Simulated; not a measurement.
# A defect in a wire: armchair SiC nanoribbon (N = 3, H edges), N in place of one edge or surface Si, part 2 of 2

What does the defect do to the conductance?

DFT PBE, plane waves, PAW; relaxation of a wire's period (the session's first sound run).

So far. Step 3 (The wire at its relaxed period): At the computed energy nearest the Fermi level there are 0 channels a spin, and the thermal average gives 1.5e-20 G₀; the gap is 2.40 eV. Step 4 (Relaxing the junction): The largest force component on a free atom ends at 0.016 eV/Å, under the limit of 0.04. N ends nearest to H at 1.02 Å, C at 1.39 Å and C at 1.40 Å. 1 atom of the wire itself, hydrogen apart, moved by over 0.45 Å, up to 0.57 Å.

### Step 5. Transmission between the leads

This step: DFT PBE, plane waves, PAW; transmission of a junction in a wire.

The cell is now read as a scatterer between two semi-infinite leads, named by two sites one period apart. The scattering states in its self-consistent potential are matched to the leads' states at each energy. One point across is taken, as for a wire in vacuum.

File input.yaml:

```yaml
crystal:
  lattice:
    - [12.56, 0.0, 0.0]
    - [0.0, 7.0, 0.0]
    - [0.0, 0.0, 38.0949839948]
  atoms:
    - { symbol: Si, position: [0.380745626, 0.5, 0.001196083] }
    - { symbol: Si, position: [0.619245066, 0.5, 0.001196083] }
    - { symbol: C, position: [0.379022719, 0.5, 0.047081148] }
    - { symbol: C, position: [0.620967973, 0.5, 0.047081148] }
    - { symbol: H, position: [0.302205853, 0.5, 0.060478573] }
    - { symbol: H, position: [0.697784839, 0.5, 0.060478573] }
    - { symbol: Si, position: [0.499995346, 0.5, 0.071413464] }
    - { symbol: C, position: [0.499995346, 0.5, 0.118760668] }
    - { symbol: H, position: [0.277266052, 0.5, 0.124834969] }
    - { symbol: H, position: [0.72272464, 0.5, 0.124834969] }
    - { symbol: Si, position: [0.380745626, 0.5, 0.144053226] }
    - { symbol: Si, position: [0.619245066, 0.5, 0.144053226] }
    - { symbol: C, position: [0.379022719, 0.5, 0.189938291] }
    - { symbol: C, position: [0.620967973, 0.5, 0.189938291] }
    - { symbol: H, position: [0.302205853, 0.5, 0.203335716] }
    - { symbol: H, position: [0.697784839, 0.5, 0.203335716] }
    - { symbol: Si, position: [0.499995346, 0.5, 0.214270607] }
    - { symbol: C, position: [0.499995346, 0.5, 0.261617811] }
    - { symbol: H, position: [0.277266052, 0.5, 0.267692112] }
    - { symbol: H, position: [0.72272464, 0.5, 0.267692112] }
    - { symbol: Si, position: [0.381284235, 0.5, 0.2875007935] }
    - { symbol: Si, position: [0.6192313319, 0.5, 0.2872304288] }
    - { symbol: C, position: [0.3802302605, 0.5, 0.3338099208] }
    - { symbol: C, position: [0.621407602, 0.5, 0.3332543833] }
    - { symbol: H, position: [0.3021551219, 0.5, 0.3464816417] }
    - { symbol: H, position: [0.6993690358, 0.5, 0.3458992867] }
    - { symbol: Si, position: [0.5016491514, 0.5, 0.3585576193] }
    - { symbol: C, position: [0.5076698329, 0.5, 0.4068000148] }
    - { symbol: H, position: [0.3458369874, 0.5, 0.4159684072] }
    - { symbol: H, position: [0.7298420023, 0.5, 0.4046025229] }
    - { symbol: "N", position: [0.4173075988, 0.5, 0.4285167559], spin: 0.16 }
    - { symbol: Si, position: [0.635267023, 0.5, 0.427995285] }
    - { symbol: C, position: [0.4110892391, 0.5, 0.4649120053], spin: 0.08 }
    - { symbol: C, position: [0.6458309829, 0.5, 0.4738639817], spin: 0.07 }
    - { symbol: H, position: [0.3289965057, 0.5, 0.4742448705] }
    - { symbol: H, position: [0.7226105018, 0.5, 0.4871464245] }
    - { symbol: Si, position: [0.5195042425, 0.5, 0.4955490282] }
    - { symbol: C, position: [0.504713674, 0.5, 0.5430267908] }
    - { symbol: H, position: [0.2820698385, 0.5, 0.5501086011] }
    - { symbol: H, position: [0.7265265688, 0.5, 0.5523811718] }
    - { symbol: Si, position: [0.386153153, 0.5, 0.5690529995] }
    - { symbol: Si, position: [0.6210968304, 0.5, 0.5703743906] }
    - { symbol: C, position: [0.382840437, 0.5, 0.6151943218] }
    - { symbol: C, position: [0.6206835961, 0.5, 0.6165103768] }
    - { symbol: H, position: [0.3039197381, 0.5, 0.6272634964] }
    - { symbol: H, position: [0.698520606, 0.5, 0.6293075538] }
    - { symbol: Si, position: [0.5007502713, 0.5, 0.6415279884] }
    - { symbol: C, position: [0.4999182621, 0.5, 0.6894441172] }
    - { symbol: H, position: [0.2770475644, 0.5, 0.6963661895] }
    - { symbol: H, position: [0.722958678, 0.5, 0.6963913414] }
    - { symbol: Si, position: [0.380745626, 0.5, 0.715481797] }
    - { symbol: Si, position: [0.619245066, 0.5, 0.715481797] }
    - { symbol: C, position: [0.379022719, 0.5, 0.761366863] }
    - { symbol: C, position: [0.620967973, 0.5, 0.761366863] }
    - { symbol: H, position: [0.302205853, 0.5, 0.774764288] }
    - { symbol: H, position: [0.697784839, 0.5, 0.774764288] }
    - { symbol: Si, position: [0.499995346, 0.5, 0.785699178] }
    - { symbol: C, position: [0.499995346, 0.5, 0.833046383] }
    - { symbol: H, position: [0.277266052, 0.5, 0.839120683] }
    - { symbol: H, position: [0.72272464, 0.5, 0.839120683] }
    - { symbol: Si, position: [0.380745626, 0.5, 0.85833894] }
    - { symbol: Si, position: [0.619245066, 0.5, 0.85833894] }
    - { symbol: C, position: [0.379022719, 0.5, 0.904224006] }
    - { symbol: C, position: [0.620967973, 0.5, 0.904224006] }
    - { symbol: H, position: [0.302205853, 0.5, 0.91762143] }
    - { symbol: H, position: [0.697784839, 0.5, 0.91762143] }
    - { symbol: Si, position: [0.499995346, 0.5, 0.928556321] }
    - { symbol: C, position: [0.499995346, 0.5, 0.975903526] }
    - { symbol: H, position: [0.277266052, 0.5, 0.981977826] }
    - { symbol: H, position: [0.72272464, 0.5, 0.981977826] }
magnetization:
  spin_polarized: true
kpoints:
  mp_grid: { grid: [1, 1, 3] }
scf:
  occupations: { method: fermi_dirac, width: 0.05 }
hamiltonian:
  xc: pbe
output:
  transmission:
    e_range: [-1.5, 1.5]
    de: 0.035
    kmesh: [1, 1]
    reduced_basis: true
    leads: [[60, 0]]
  dos: { projected: true, e_range: [-4, 3] }
  write_potential: true
  write_density: true
  volumetric_format: npy
  elf: true
```

Launch:

```
dft run input.yaml --threads 16 --pin off --max-ram 61440MiB --backend cuda --events-out ev --progress --plain --runs-dir out --max-vram 78GiB
```

Run time: 2.5 min. Hardware: 1 × NVIDIA GB200 with 16 threads of Arm Neoverse V2, shared host; peak memory 9.7 GiB; 26 min of CPU time.

Numbers from this step:

* energy at zero smearing: -18794.3752 eV
* total moment: 0.9811 μB
* absolute moment: 1.123 μB
* transmission at the Fermi level, spin up: 0
* transmission at the Fermi level, spin down: 0
* channels at the energy nearest the Fermi level, spin up: 0
* channels at the energy nearest the Fermi level, spin down: 0
* potential step in the lower lead: 27.7 meV
* slowest decay in the lead, at its filling level: 0.1773 Å⁻¹
* conductance of the junction: 6.39e-11 G₀

Transmission against energy, zero at the Fermi level:

| energy (eV) | spin up | spin down |
| --- | --- | --- |
| -1.500 | 0 | 0 |
| -1.395 | 0 | 0 |
| -1.290 | 0 | 0 |
| -1.185 | 0 | 0 |
| -1.115 | 0 | 0 |
| -1.010 | 0 | 0 |
| -0.905 | 0 | 0 |
| -0.800 | 0 | 0 |
| -0.695 | 0 | 0 |
| -0.590 | 0 | 0 |
| -0.485 | 0 | 0 |
| -0.415 | 0 | 0 |
| -0.310 | 0 | 0 |
| -0.205 | 0 | 0 |
| -0.100 | 0 | 0 |
| 0.005 | 0 | 0 |
| 0.110 | 0 | 0 |
| 0.215 | 0 | 0 |
| 0.285 | 0 | 0 |
| 0.390 | 0 | 0 |
| 0.495 | 0 | 0 |
| 0.600 | 0.492 | 0.0130 |
| 0.705 | 0.929 | 0.187 |
| 0.810 | 1.01 | 1.02 |
| 0.915 | 1.06 | 1.09 |
| 0.985 | 1.09 | 1.14 |
| 1.055 | 1.10 | 1.17 |
| 1.090 | 1.10 | 1.18 |
| 1.160 | 1.09 | 1.18 |
| 1.195 | 1.08 | 1.18 |
| 1.300 | 1.05 | 1.17 |
| 1.405 | 1.01 | 1.12 |

Open channels of the lead against energy, zero at the Fermi level:

| energy (eV) | spin up | spin down |
| --- | --- | --- |
| -1.50 | 0 | 0 |
| -1.43 | 0 | 0 |
| -1.32 | 0 | 0 |
| -1.25 | 0 | 0 |
| -1.19 | 0 | 0 |
| -1.11 | 0 | 0 |
| -1.01 | 0 | 0 |
| -0.94 | 0 | 0 |
| -0.87 | 0 | 0 |
| -0.77 | 0 | 0 |
| -0.69 | 0 | 0 |
| -0.62 | 0 | 0 |
| -0.52 | 0 | 0 |
| -0.45 | 0 | 0 |
| -0.38 | 0 | 0 |
| -0.31 | 0 | 0 |
| -0.20 | 0 | 0 |
| -0.14 | 0 | 0 |
| -0.07 | 0 | 0 |
| 0.01 | 0 | 0 |
| 0.04 | 0 | 0 |
| 0.11 | 0 | 0 |
| 0.18 | 0 | 0 |
| 0.28 | 0 | 0 |
| 0.35 | 0 | 0 |
| 0.42 | 0 | 0 |
| 0.49 | 0 | 0 |
| 0.60 | 1 | 1 |
| 0.67 | 1 | 1 |
| 0.74 | 1 | 1 |
| 0.84 | 2 | 2 |
| 0.92 | 2 | 2 |
| 0.98 | 2 | 2 |
| 1.09 | 2 | 2 |
| 1.16 | 2 | 2 |
| 1.23 | 2 | 2 |
| 1.30 | 2 | 2 |
| 1.41 | 2 | 2 |
| 1.48 | 2 | 2 |

The conductance is 6.4e-11 G₀, with 0 spin-up and 0 spin-down channels open in the lead. The lead's Hamiltonian steps by 27.7 meV, which the program calls too much for a lead. The largest term of the program's error estimate is 118 %, from the steps of its leads' Hamiltonians or their offsets.

### Step 6. Summary of results

```yaml
conductance_of_the_perfect_wire: 1.5e-20 G₀
conductance_n_in_place_of_one_edge_or_surface_si: 6.4e-11 G₀ (one error term of 118 %, so a rough value at best)
```

**Reading.** Summed over the computed window, 55 % of the lead's open channels pass the defect. The undoped leads have a gap, so the conductance at their level is exponentially small; the transmission in the bands is what a gate or doping would reach. Transport is coherent and elastic here: the atoms are frozen, so scattering by vibrations plays no part. No search over magnetic orders was made; another may lie lower. In 1 run the program finds the step of the lead's Hamiltonian too large, so longer leads may change the transmission. One term of the program's error estimate for a conductance, of a junction or of the perfect wire, reaches 118 % in this session.

[Logs are printed without paths, hosts, clocks, repeated set-up lines and the standing remarks that a program may print on its own settings, such as how far it seeks lower states.]

[Hosts, paths, dates, database ids (printed as entryN), source tags and the programs' standing remarks are cut or masked in the printed files.]
